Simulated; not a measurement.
# What other settings do to the phonons of TlBiSe3 (model cell, started as cubic perovskite with Bi in the octahedra)

Wanted: the effect of changed and faulty phonon settings on TlBiSe3 (model cell, started as cubic perovskite with Bi in the octahedra).

Main program and level: unnamed code; DFT PBEsol, scalar-relativistic, plane waves, PAW; PAW set soft_1.

The structure was built from a prototype and need not be the compound's stable phase.

### 1. Set-up

Symmetry: Pm-3m, No. 221, cubic system. Conventional cell: a = 5.456 Å, b = 5.456 Å, c = 5.456 Å, α = 90.00°, β = 90.00°, γ = 90.00°. Nearest to Tl lie 12 Se at 3.86 Å. Nearest to Bi lie 6 Se at 2.73 Å. Se has 2 Bi at 2.73 Å nearest. Farther neighbours and most contacts between anions are not listed.

As a file:

```cif
data_structure
_symmetry_space_group_name_H-M 'P 1'
_symmetry_Int_Tables_number 1
_cell_length_a 5.4560
_cell_length_b 5.4560
_cell_length_c 5.4560
_cell_angle_alpha 90.000
_cell_angle_beta 90.000
_cell_angle_gamma 90.000
_cell_volume 162.42
loop_
_atom_site_label
_atom_site_type_symbol
_atom_site_fract_x
_atom_site_fract_y
_atom_site_fract_z
_atom_site_occupancy
Tl1 Tl 0.00000 0.00000 0.00000 1
Bi2 Bi 0.50000 0.50000 0.50000 1
Se3 Se 0.50000 0.50000 0.00000 1
Se4 Se 0.50000 0.00000 0.50000 1
Se5 Se 0.00000 0.50000 0.50000 1
```

### 2. Zone-centre response

The cell comes from relaxations at this level that are not shown. The zone centre comes first: it holds the modes that light can see, as far as symmetry allows. No field response is asked, since the mesh shows no gap.

input.yaml reads:

```yaml
crystal:
  lattice:
    - [5.4560481392, 0.0, 0.0]
    - [0.0, 5.4560481392, 0.0]
    - [0.0, 0.0, 5.4560481392]
  atoms:
    - { symbol: Tl, position: [0.0, 0.0, 0.0] }
    - { symbol: Bi, position: [0.5, 0.5, 0.5] }
    - { symbol: Se, position: [0.5, 0.5, 0.0] }
    - { symbol: Se, position: [0.5, 0.0, 0.5] }
    - { symbol: Se, position: [0.0, 0.5, 0.5] }
kpoints:
  mp_grid: { grid: [8, 8, 8] }
hamiltonian:
  xc: pbesol
  pseudopotentials: { kind: paw, paw: { folder: soft_1 }, xc_functional: pbe }
scf:
  occupations: { method: methfessel_paxton, width: 0.2 }
output:
  eigenvalues: true
phonons:
  method: dfpt
```

Run with:

```sh
> dft run input.yaml --threads 4 --pin off --max-ram 16384MiB --backend cpu --events-out ev --progress --plain --runs-dir out
```

Numbers of over 12 decimals in the logs are rounded to 6 here.

The program printed:

```text
zone centre: on kpoints.mp_grid the ground state, and the responses unless they are solved on pairs of k-points, stand on 125 of the mesh's 512 k-points, reduced under 8 symmetry operations, with k and −k counted as one. Each operation leaves every solved displacement unchanged or reverses it
Engine: dft, aarch64-unknown-linux-gnu
Pseudopotentials: kind: paw
Pseudopotential: Tl, paw, valence charge 13, recommended cutoff 420 eV (normal), soft_1/Tl.paw
Pseudopotential: Bi, paw, valence charge 15, recommended cutoff 420 eV (normal), soft_1/Bi.paw
Pseudopotential: Se, paw, valence charge 16, recommended cutoff 420 eV (normal), soft_1/Se.paw
Functional definition: PBEsol
  exchange = pbesol_x
  correlation = pbesol_c
Crystal: 5 atoms, lattice volume = 162.418 Å³
Basis set: ecut = 420 eV, 3191 PW (Γ), exchange–correlation on 80×80×80 points (8 copies of the dense FFT grid, shifted against one another)
Bands: 46, of which v1, the nominal top of the filled ones, is band 38 counted from 1 (37 counted from 0)
Symmetry: 48 space group operations
k-points: 125 of 512 (irreducible under 8 space group operations)
Non-local potential: Tl, projectors of the file, l = 0: 2, l = 1: 2, l = 2: 2, l = 3: 1
Non-local potential: Bi, projectors of the file, l = 0: 2, l = 1: 2, l = 2: 2, l = 3: 1
Non-local potential: Se, projectors of the file, l = 0: 2, l = 1: 2, l = 2: 3, l = 3: 1
PAW form: soft (Blöchl's): semilocal exchange-correlation on the pseudo side does not see the compensation charge
PAW frozen core: Tl, regenerated for the run's functional, and the local potential with it (the file was generated under x = pbe(κ = 0.804, μ = 0.219515), c = pbe(β = 0.066725))
PAW frozen core: Bi, regenerated for the run's functional, and the local potential with it (the file was generated under x = pbe(κ = 0.804, μ = 0.219515), c = pbe(β = 0.066725))
PAW frozen core: Se, regenerated for the run's functional, and the local potential with it (the file was generated under x = pbe(κ = 0.804, μ = 0.219515), c = pbe(β = 0.066725))
PAW one-centre angular grid: Tl, 590 points (default); XC on 64 Gauss nodes
PAW one-centre angular grid: Bi, 590 points (default); XC on 64 Gauss nodes
PAW one-centre angular grid: Se, 590 points (default); XC on 64 Gauss nodes
Initial density: superposition of atomic densities (chi_scale 0.1, normalization cell, long waves kept (reshape's long-wave potential 0.03 eV rms))
Initial wavefunctions: pseudopotential atomic-orbital guess
Functional: x = pbesol(κ = 0.804, μ = 0.123457), c = pbesol(β = 0.046)
SCF iter   1: F=—  HF=-39814.899689 eV  |F-HF|=—  |Δ(HF+E_count)|=         —  Δρ=2.93e-2  dr2=2.63e0  ethr=3.10e-3  ⟨swp⟩=6.7  Hψ=22669  notcnv=0
preconditioner: auto → LDOS  [metal: Δε(μ)=0.018 eV  Ē_g=11.046 eV  σ=0.200 eV  W_gap=0.08  n_scr=32 (ndim 8)  ℏωp=17.5 eV  f_vac=0.039  D(μ)=5.41/eV (n_scr^D=32)  β→1.0]
SCF iter   2: F=—  HF=-39814.065053 eV  |F-HF|=—  |Δ(HF+E_count)|=   8.35e-1  S|Δr|=    0.00e0  Δρ=1.92e-2  dr2=5.38e-1  ethr=3.10e-3  ⟨swp⟩=3.0  Hψ=10197  notcnv=0  defer=230
SCF iter   3: F=—  HF=-39813.862983 eV  |F-HF|=—  |Δ(HF+E_count)|=   2.02e-1  S|Δr|=    0.00e0  Δρ=4.32e-3  dr2=5.47e-2  ethr=7.07e-4  ⟨swp⟩=4.0  Hψ=12466  notcnv=0  defer=230
SCF iter   4: F=—  HF=-39813.842993 eV  |F-HF|=—  |Δ(HF+E_count)|=   2.00e-2  S|Δr|=    0.00e0  Δρ=9.09e-4  dr2=3.62e-3  ethr=7.20e-5  ⟨swp⟩=2.0  Hψ=7199  notcnv=0  defer=230
SCF iter   5: F=—  HF=-39813.842125 eV  |F-HF|=—  |Δ(HF+E_count)|=   8.68e-4  S|Δr|=    0.00e0  Δρ=1.95e-4  dr2=1.33e-4  ethr=4.77e-6  ⟨swp⟩=2.0  Hψ=8539  notcnv=0  defer=230
SCF iter   6: F=—  HF=-39813.842072 eV  |F-HF|=—  |Δ(HF+E_count)|=   5.30e-5  S|Δr|=    0.00e0  Δρ=5.67e-5  dr2=3.95e-6  ethr=1.75e-7  ⟨swp⟩=2.0  Hψ=10301  notcnv=0  defer=230
SCF iter   7: F=—  HF=-39813.842073 eV  |F-HF|=—  |Δ(HF+E_count)|=   1.21e-6  S|Δr|=    0.00e0  Δρ=1.62e-5  dr2=3.51e-7  ethr=5.19e-9  ⟨swp⟩=2.0  Hψ=10360  notcnv=0  defer=230
SCF iter   8: F=—  HF=-39813.842073 eV  |F-HF|=—  |Δ(HF+E_count)|=   9.15e-9  S|Δr|=    0.00e0  Δρ=4.29e-6  dr2=2.55e-8  ethr=4.61e-10  ⟨swp⟩=2.0  Hψ=10288  notcnv=0  defer=230
SCF iter   9: F=—  HF=-39813.842073 eV  |F-HF|=—  |Δ(HF+E_count)|=   1.35e-8  S|Δr|=    0.00e0  Δρ=9.19e-7  dr2=1.44e-9  ethr=3.35e-11  ⟨swp⟩=2.0  Hψ=8269  notcnv=0  defer=230
SCF iter  10: F=—  HF=-39813.842073 eV  |F-HF|=—  |Δ(HF+E_count)|=  1.16e-10  S|Δr|=    0.00e0  Δρ=2.01e-7  dr2=1.06e-10  ethr=1.90e-12  ⟨swp⟩=2.0  Hψ=10277  notcnv=0  defer=230
SCF iter  11: F=-39813.842073 eV  HF=-39813.842073 eV  |F-HF|=2.18e-11  |Δ(HF+E_count)|=    0.00e0  S|Δr|=    0.00e0  Δρ=5.29e-8  dr2=8.67e-12  ethr=1.00e-12  ⟨swp⟩=13.4  Hψ=32235  notcnv=0
SCF 1 converged in 11 iterations: F = -39813.842073 eV  dr2 = 8.67e-12
  greatest PAW one-centre occupation: 1.000 electrons in one spin orbital (limit 2), on the Se atom at site 2 (counted from 0), in its partial waves of l = 2
DFPT response loops at Γ: preconditioner auto → Kerker (q_TF=auto, 2.404 Å⁻¹) (partly filled bands, converged f_vac=0.042); β = 1.00, the filter's whole step (`scf.mixing.beta` (0.50) is not read by the response loops under this deck's `scf.mixing.preconditioner`; to damp them name `kerker` or `kerker_dos`, under which they read `scf.mixing.beta`, and type it under 1.00, their step now; both keys bind the ground state too); Broyden in place of MSR1
SCF converged after 11 iterations
Stability not checked: this state was not tested for a lower state beside it, because cold or Methfessel-Paxton smearing, or corrected tetrahedra, fill the levels in a way that the test cannot read (fill_not_monotonic; see scf.lower_state_search)
Free energy (F): -39813.842073 eV
Harris-Foulkes:  -39813.842073 eV  (|F-HF|=2.18e-11)
Internal energy: -39813.828238 eV  (E = F + TS)
E sigma→0 (E₀):  -39813.838614 eV
Entropy (-TS):   -0.013835 eV (-2.767 meV/atom)
Fermi energy:    5.802281 eV
Step filling:    the computed levels leave a gap of 0.0000 eV = 0.0 smearing widths at the electron count; against every level under it full and every level over it empty, smearing changes F+E_penalty+E_count by -8.143 meV and its σ→0 estimate by -4.684 meV
--- Per-component energies (eV) ---
  E_band       = -1421.513624
  E_kinetic    = 847.845913
  E_local      = -11403.064687  (includes V_loc(G=0)·N_el)
  E_nonlocal   = -327.577104
  E_hartree    = 5543.365982
  E_xc         = -585.888701
  E_vxc        = -521.326946  (∫ρ·V_xc dr)
  E_paw        = -26805.946878  (= ΣΔE_a)
  E_vpaw       = -1104.121915  (= ΣTr[D̂ρ^β])
  E_aug_tail   = -0.000949  (compensation charges beyond the density's cutoff)
  E_ewald      = -7085.715296
  E_core_change = 3.153482  (= ΣΔE_core)
  E_smearing   = -0.013835  (= −TS)
  E_closure    = 0.000000  (closes the sum)
  Σ components = -39813.842073   (vs F -39813.842073, Δ=0.00e0)
--- Band table (eV; the first three rows and the last of 125) ---
  k-point 0: bands = [... 34 lower, 5.0974, 5.0974, 5.2631, 5.2631, 5.2631, 10.6258, 10.6258, 10.6258, ... 4 higher]
  k-point 1: bands = [... 34 lower, 5.0508, 5.2225, 5.2236, 5.2414, 5.2414, 10.0550, 10.4432, 10.4432, ... 4 higher]
  k-point 2: bands = [... 34 lower, 4.8731, 5.1287, 5.2607, 5.2607, 5.5371, 9.1573, 10.1589, 10.1589, ... 4 higher]
  k-point 124: bands = [... 34 lower, 5.0092, 6.2716, 6.2716, 6.2716, 6.9253, 6.9253, 6.9253, 7.5649, ... 4 higher]
--- Phonons (Γ-DFPT): 4 representative perturbations + reference, on 125 of 512 k-points (Σ response iterations 12) ---
  k mesh reduced under 8 symmetry operations, with k and −k counted as one. Each operation leaves every solved displacement unchanged or reverses it
  ASR residual: 9.830e-5 → 0.000e0 eV/Å²; symmetrization residual: 9.140e-5 eV/Å²
  ASR residual per site (eV/Å²): 5.93e-5 5.65e-5 9.83e-5 9.83e-5 9.83e-5
  Γ frequencies (cm⁻¹): -72.20 -72.20 -72.20 -66.98 -66.98 -66.98 -23.87 -23.87 -23.87 0.00 0.00 0.00 149.78 149.78 149.78
  non-analytic LO–TO correction: not included (Born effective charges unavailable; polar crystals: no LO–TO splitting at Γ)
```

Run time: 1.9 min. Hardware: 4 threads of Arm Neoverse V2, shared host; peak memory 2.8 GiB.

Numbers from this step:

* volume per atom: 32.48 Å³
* gap on the k-mesh: 0 eV
* sum-rule residual before enforcement: 9.83e-5 eV/Å²
* point group: m-3m
* highest optical mode at the zone centre (no LO-TO term): 149.8 cm⁻¹
* lowest optical zone-centre mode: -72.2 cm⁻¹

Patterns of degenerate modes are one choice out of their space. The modes at Γ (shares of kinetic energy by element, %) (negative means imaginary):

```
mode  frequency (cm⁻¹)  symmetry  Tl %  Bi %  Se %
   1             -72.2       T1u     5    18    77
   2             -72.2       T1u     5    18    77
   3             -72.2       T1u     5    18    77
   4             -67.0       T2u     0     0   100
   5             -67.0       T2u     0     0   100
   6             -67.0       T2u     0     0   100
   7             -23.9       T1u    64    27     9
   8             -23.9       T1u    64    27     9
   9             -23.9       T1u    64    27     9
  10               0.0  acoustic    31    32    36
  11               0.0  acoustic    31    32    36
  12               0.0  acoustic    31    32    36
  13             149.8       T1u     0    22    78
  14             149.8       T1u     0    22    78
  15             149.8       T1u     0    22    78
```

Displacements in mode 3 (-72.2 cm⁻¹), the largest set to 1:
```
Tl1  0.00 -0.22  0.14
Bi2  0.00 -0.43  0.28
Se3  0.00  1.00  0.18
Se4  0.00 -0.28 -0.65
Se5  0.00  1.00 -0.65
```

Displacements in mode 9 (-23.9 cm⁻¹), the largest set to 1:
```
Tl1 -0.43 -0.41  1.00
Bi2  0.27  0.26 -0.64
Se3  0.07  0.07 -0.55
Se4  0.07  0.22 -0.16
Se5  0.24  0.07 -0.16
```

Before it was imposed, the acoustic sum rule was missed by 9.8e-5 eV/Å². Small misses are needed for a sound result but don't prove that mesh and cutoff are converged. The lowest optical mode is imaginary, 72.2i cm⁻¹, so the energy falls along it.

### 3. Response at finite wavevector

Stability and thermal properties need the whole zone. Linear response on a 2×2×2 q mesh gives force constants as far as a supercell of that size would.

Changes to input.yaml since step 2:

```diff
@@ -22 +22,8 @@
   method: dfpt
+  qmesh: [2, 2, 2]
+  temperatures: { t_max: 1000, t_step: 50 }
+  qpath:
+    path:
+      - [[0.0, 0.0, 0.0], [0.0, 0.5, 0.0], [0.5, 0.5, 0.0], [0.0, 0.0, 0.0], [0.5, 0.5, 0.5], [0.0, 0.5, 0.0]]
+      - [[0.5, 0.5, 0.5], [0.5, 0.5, 0.0]]
+    npoints: 10
```

The program printed:

```text
[...]
Crystal: 5 atoms, lattice volume = 162.418 Å³
Basis set: ecut = 420 eV, 3191 PW (Γ), exchange–correlation on 80×80×80 points (8 copies of the dense FFT grid, shifted against one another)
Bands: 46, of which v1, the nominal top of the filled ones, is band 38 counted from 1 (37 counted from 0)
Symmetry: 48 space group operations
k-points: 35 of 512
[...]
SCF iter   1: F=—  HF=-39814.899649 eV  |F-HF|=—  |Δ(HF+E_count)|=         —  Δρ=2.93e-2  dr2=2.63e0  ethr=3.10e-3  ⟨swp⟩=6.7  Hψ=6346  notcnv=0
[...]
SCF iter  11: F=-39813.842073 eV  HF=-39813.842073 eV  |F-HF|=1.46e-11  |Δ(HF+E_count)|=  7.28e-12  S|Δr|=    0.00e0  Δρ=5.24e-8  dr2=8.49e-12  ethr=1.00e-12  ⟨swp⟩=13.3  Hψ=9040  notcnv=0
SCF 1 converged in 11 iterations: F = -39813.842073 eV  dr2 = 8.49e-12
[...]
iter 1 solved again at ethr=1.46e-7 eV; its pass at ethr=3.10e-3 eV (dr2=1.11e-4 eV) is discarded
SCF iter   1: F=—  HF=-39813.842076 eV  |F-HF|=—  |Δ(HF+E_count)|=         —  Δρ=5.92e-7  dr2=5.70e-10  ethr=1.46e-7  ⟨swp⟩=3.0  Hψ=10363  notcnv=0
eigensolver tolerance schedule: the retry pair's looser diagonalisation over-reported the residual by 195308.80 of it (diagonalisation noise at an unbounded share of the residual, at the tolerance the schedule requests for it); recorded, not acted on — ethr = c·dr2/N_el stays at c = 1.0e-1
[...]
SCF iter   2: F=—  HF=-39813.842073 eV  |F-HF|=—  |Δ(HF+E_count)|=   3.30e-6  S|Δr|=    0.00e0  Δρ=7.25e-7  dr2=5.26e-10  ethr=1.00e-12  ⟨swp⟩=4.0  Hψ=4504  notcnv=0
[...]
SCF iter   6: F=-39813.842073 eV  HF=-39813.842073 eV  |F-HF|=7.28e-12  |Δ(HF+E_count)|=  1.46e-11  S|Δr|=    0.00e0  Δρ=6.24e-8  dr2=5.61e-12  ethr=1.00e-12  ⟨swp⟩=3.3  Hψ=3687  notcnv=0
SCF 2 converged in 6 iterations: F = -39813.842073 eV  dr2 = 5.61e-12
phonons: the bands overlap, so this run is a metal and interpolates without the dipole-dipole term. If the crystal is really an insulator or semiconductor, its LO-TO splitting is missing
NSCF: frozen V_eff on 35 k-points
WARN: eigensolver did not converge (k=10): 1 band(s) unlocked after 20 sweeps at ethr=1.17e-12 eV (storage-precision floor; scheduled 1.00e-12 eV) (lowest unlocked band 45, counted from 0; max residual 8.23e-6 eV among the unlocked bands, 8.23e-6 eV over every band; other slots of this pass that fall short are told together in one closing line; warning suppressed until the next SCF loop or pass starts)
WARN: eigensolver did not converge in 17 slots of this pass, the one above among them; of largest residual over every band (k=30): 1 band(s) unlocked (lowest unlocked band 45, counted from 0; max residual 5.27e-3 eV among the unlocked bands, 5.27e-3 eV over every band); of lowest unlocked band (k=10): band 45
[...]
DFPT response loops at q = (0, 0, 0) (fractional): preconditioner auto → Kerker (q_TF=auto, 2.404 Å⁻¹) (partly filled bands, converged f_vac=0.042); β = 1.00, the filter's whole step (`scf.mixing.beta` (0.50) is not read by the response loops under this deck's `scf.mixing.preconditioner`; to damp them name `kerker` or `kerker_dos`, under which they read `scf.mixing.beta`, and type it under 1.00, their step now; both keys bind the ground state too); Broyden in place of MSR1
[...]
SCF converged after 11 iterations
[...]
Free energy (F): -39813.842073 eV
[...]
Internal energy: -39813.828238 eV  (E = F + TS)
E sigma→0 (E₀):  -39813.838614 eV
Entropy (-TS):   -0.013835 eV (-2.767 meV/atom)
Fermi energy:    5.802281 eV
[...]
--- Band table (eV; the first three rows and the last of 35) ---
  k-point 0: bands = [... 34 lower, 5.0974, 5.0974, 5.2631, 5.2631, 5.2631, 10.6258, 10.6258, 10.6258, ... 4 higher]
  k-point 1: bands = [... 34 lower, 5.0508, 5.2225, 5.2236, 5.2414, 5.2414, 10.0550, 10.4432, 10.4432, ... 4 higher]
  k-point 2: bands = [... 34 lower, 4.8731, 5.1287, 5.2607, 5.2607, 5.5371, 9.1573, 10.1589, 10.1589, ... 4 higher]
  k-point 34: bands = [... 34 lower, 5.0092, 6.2716, 6.2716, 6.2716, 6.9253, 6.9253, 6.9253, 7.5649, ... 4 higher]
--- Phonons (Γ-DFPT): 4 representative perturbations + reference (Σ response iterations 12) ---
  ASR residual: 9.245e-5 → 0.000e0 eV/Å²; symmetrization residual: 9.279e-5 eV/Å²
  ASR residual per site (eV/Å²): 5.98e-5 6.51e-5 9.24e-5 9.24e-5 9.24e-5
[...]
--- Phonons (arbitrary-q DFPT): 4 irreducible q on the 2×2×2 mesh ---
  q = [0.0000, 0.0000, 0.0000] (star 1, of the zone-centre solve; hermiticity 3.73e-5, symmetrization 3.88e-11): -72.20 -72.20 -72.20 -66.98 -66.98 -66.98 -23.87 -23.87 -23.87 -0.00 0.00 0.00 149.78 149.78 149.78
  q = [0.0000, 0.0000, -0.5000] (star 3, 9 solved perturbations in 975 linear systems a pass and spin channel, the states on 125 of 512 k-point pairs; hermiticity 8.98e-6, symmetrization 1.09e-11): -85.11 -80.39 -74.75 -74.75 -63.11 -63.11 -21.30 -21.30 -20.50 3.50 3.50 107.14 149.17 149.17 173.63
[...]
sum rule: each row above includes the acoustic sum rule's correction from the zone centre's row sums; it moved no ω² by more than (0.56 cm⁻¹)²
  mesh force constants: q→R imaginary residual 1.62e-18; ASR residual 9.245e-5 → 0.000e0 eV/Å²; symmetrization residual 8.882e-15 eV/Å²
  interpolated dispersion: 62 rows × 15 modes
  density of states and harmonic sums: on the 12×12×12 q-mesh, interpolated from the force constants of a 2×2×2 supercell (no non-analytic term)
  largest difference from the sums on the solved wave vectors: F 1.42e-1 eV, S 1.72e-4 and C_V 1.60e-5 eV/K
  zero-point energy: 0.042564 eV/cell   skipped modes (ω ≤ 0): 781, of them read as no rigid motion or as one in doubt: 778 (9.188e0 modes/cell left out, lowest -88.93 cm⁻¹)   left out of the sums: 6.13e-1 of the cell's modes: C_V's classical limit lies that fraction below 3 k_B per atom; for a crystal, a wire or a layer, F and S can be off by more, and a phonons.interpolated_qmesh denser along its periods is the remedy for the sampling
```

Elapsed: 8.8 min, on 4 threads; peak memory 2.4 GiB; 34 min of CPU time.

This step gave:

* sum-rule residual before enforcement: 9.24e-5 eV/Å²
* lowest frequency on the path: -88.93 cm⁻¹
* highest frequency on the path or at a solved wavevector: 177.9 cm⁻¹
* lowest mode on the q mesh (acoustic modes at Γ apart): -88.93 cm⁻¹

Frequencies (cm⁻¹) solved at each irreducible wavevector; negative means imaginary. Frequencies by wavevector, by row:

```
q in reciprocal lattice units  star  mode 1  mode 2  mode 3  mode 4  mode 13  mode 14  mode 15
                        0 0 0     1   -72.2   -72.2   -72.2     -67    149.8    149.8    149.8
                     0 0 -0.5     3   -85.1   -80.4   -74.8   -74.8    149.2    149.2    173.6
                  0 -0.5 -0.5     3   -88.9   -88.9     -67     -67    149.2    170.2    174.5
               -0.5 -0.5 -0.5     1   -81.7   -81.7   -81.7   -53.9    176.1    177.9    177.9
```

Symmetry leaves 4 wavevectors to solve. The lowest mode among them, the acoustic zeros apart, lies at q = (0, -0.5, -0.5) and is imaginary, 88.9i cm⁻¹, so the energy falls along it.

(Part 1 of 2 ends here.)

[Logs are printed without paths, hosts, clocks, repeated set-up lines and the standing remarks that a program may print on its own settings, such as how far it seeks lower states.]

[Hosts, paths, dates, database ids (printed as entryN), source tags and the programs' standing remarks are cut or masked in the printed files.]
